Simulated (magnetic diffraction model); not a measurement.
## Cs2ErTlI6 below its ordering temperature

Space group Fm-3m (no. 225), a = 12.6160 Å.

| site | atom | x | y | z |
| --- | --- | --- | --- | --- |
| 4b | Tl | 1/2 | 0 | 0 |
| 4a | Er | 0 | 0 | 0 |
| 8c | Cs | 1/4 | 3/4 | 3/4 |
| 24e | I | 0 | 0 | 0.7730 |

The compound is invented for this exercise: a known structure type with other elements, its cell scaled to their sizes and not relaxed.

Only Er is taken to order (form factors of Er3+); orders and moment sizes are assumed, and not adapted to the symmetry. Radiation: neutrons of λ = 2.36 Å, 5° to 85°; isotropic B of 0.27 Å² (Tl), 0.29 Å² (Er), 0.34 Å² (Cs) and 0.32 Å² (I). Simulated constant-wavelength pattern: nuclear and magnetic terms add, the magnetic one as |2.695 fm × Σ f S⊥ exp(2πi Q·r) exp(−B s²)|², summed over all Q at one angle with the factor 1/(sin²θ cos θ). For collinear order S is the moment m, which repeats by lattice and centring translations R with the sign exp(−2πi k·R). Free-ion form factors, Sears's scattering lengths of 1992, no absorption; a label names one of the reflections at its angle. The strongest nuclear line in the range is 100, and lines under 0.2 are left out.

Above the ordering temperature:

```tsv
2θ (°)	index	I
18.65	(1 1 1)	2.6
21.56	(2 0 0)	32.1
30.68	(2 2 0)	36.5
36.14	(3 1 1)	1.0
37.81	(2 2 2)	31.8
43.94	(4 0 0)	98.8
48.12	(3 3 1)	7.1
49.45	(4 2 0)	22.1
54.54	(4 2 2)	21.3
58.16	(5 1 1)	11.2
63.89	(4 4 0)	100.0
67.19	(5 3 1)	1.1
68.28	(6 0 0)	16.3
72.53	(6 2 0)	23.9
75.66	(5 3 3)	0.4
76.69	(6 2 2)	22.7
80.78	(4 4 4)	45.8
83.82	(7 1 1)	11.7
84.83	(6 4 0)	15.1
```

Below it (cell unchanged):

```
2θ (°)      I
 18.65   68.0
 21.56   68.6
 30.68   71.9
 36.14   51.1
 37.81   47.0
 43.94  107.1
 48.12   34.5
 49.45   47.9
 54.54   42.3
 58.16   35.6
 63.89  107.5
 67.19   28.2
 68.28   32.7
 72.53   35.4
 75.66   11.0
 76.69   33.0
 80.78   48.9
 83.82   29.0
 84.83   23.6
```

**Question.** Find the propagation vector, then choose among these models:
A. collinear moments along [101], 8.3 μB on Er
B. collinear moments along [111], 8.3 μB on Er
C. collinear moments along [100], 8.3 μB on Er

No line moves, and magnetic intensity falls on nuclear lines such as the one at 18.65°, so the magnetic cell equals the chemical primitive cell: k = 0.

Magnetic intensity, observed (below minus above) and for each model:

| 2θ (°) | index | observed | A | B | C |
| --- | --- | --- | --- | --- | --- |
| 18.65 | (1 1 1) | 65.4 | 65.4 | 65.4 | 65.4 |
| 21.56 | (2 0 0) | 36.5 | 36.5 | 36.5 | 36.5 |
| 30.68 | (2 2 0) | 35.3 | 35.3 | 35.3 | 35.3 |
| 36.14 | (3 1 1) | 50.2 | 50.2 | 50.2 | 50.2 |
| 37.81 | (2 2 2) | 15.2 | 15.2 | 15.2 | 15.2 |
| 43.94 | (4 0 0) | 8.3 | 8.3 | 8.3 | 8.3 |
| 48.12 | (3 3 1) | 27.4 | 27.4 | 27.4 | 27.4 |
| 49.45 | (4 2 0) | 25.9 | 25.9 | 25.9 | 25.9 |

Models A, B and C match alike on every line, so these data can't choose among them (such ties are often domains of one structure): a powder sees only the angle between collinear moments and the unique axis of a uniaxial spin configuration, and no direction at all where the configuration is cubic.

The structure used: k = (0 0 0), collinear moments along [100], 8.3 μB on Er.

[Logs are printed without paths, hosts, clocks, repeated set-up lines and the standing remarks that a program may print on its own settings, such as how far it seeks lower states.]
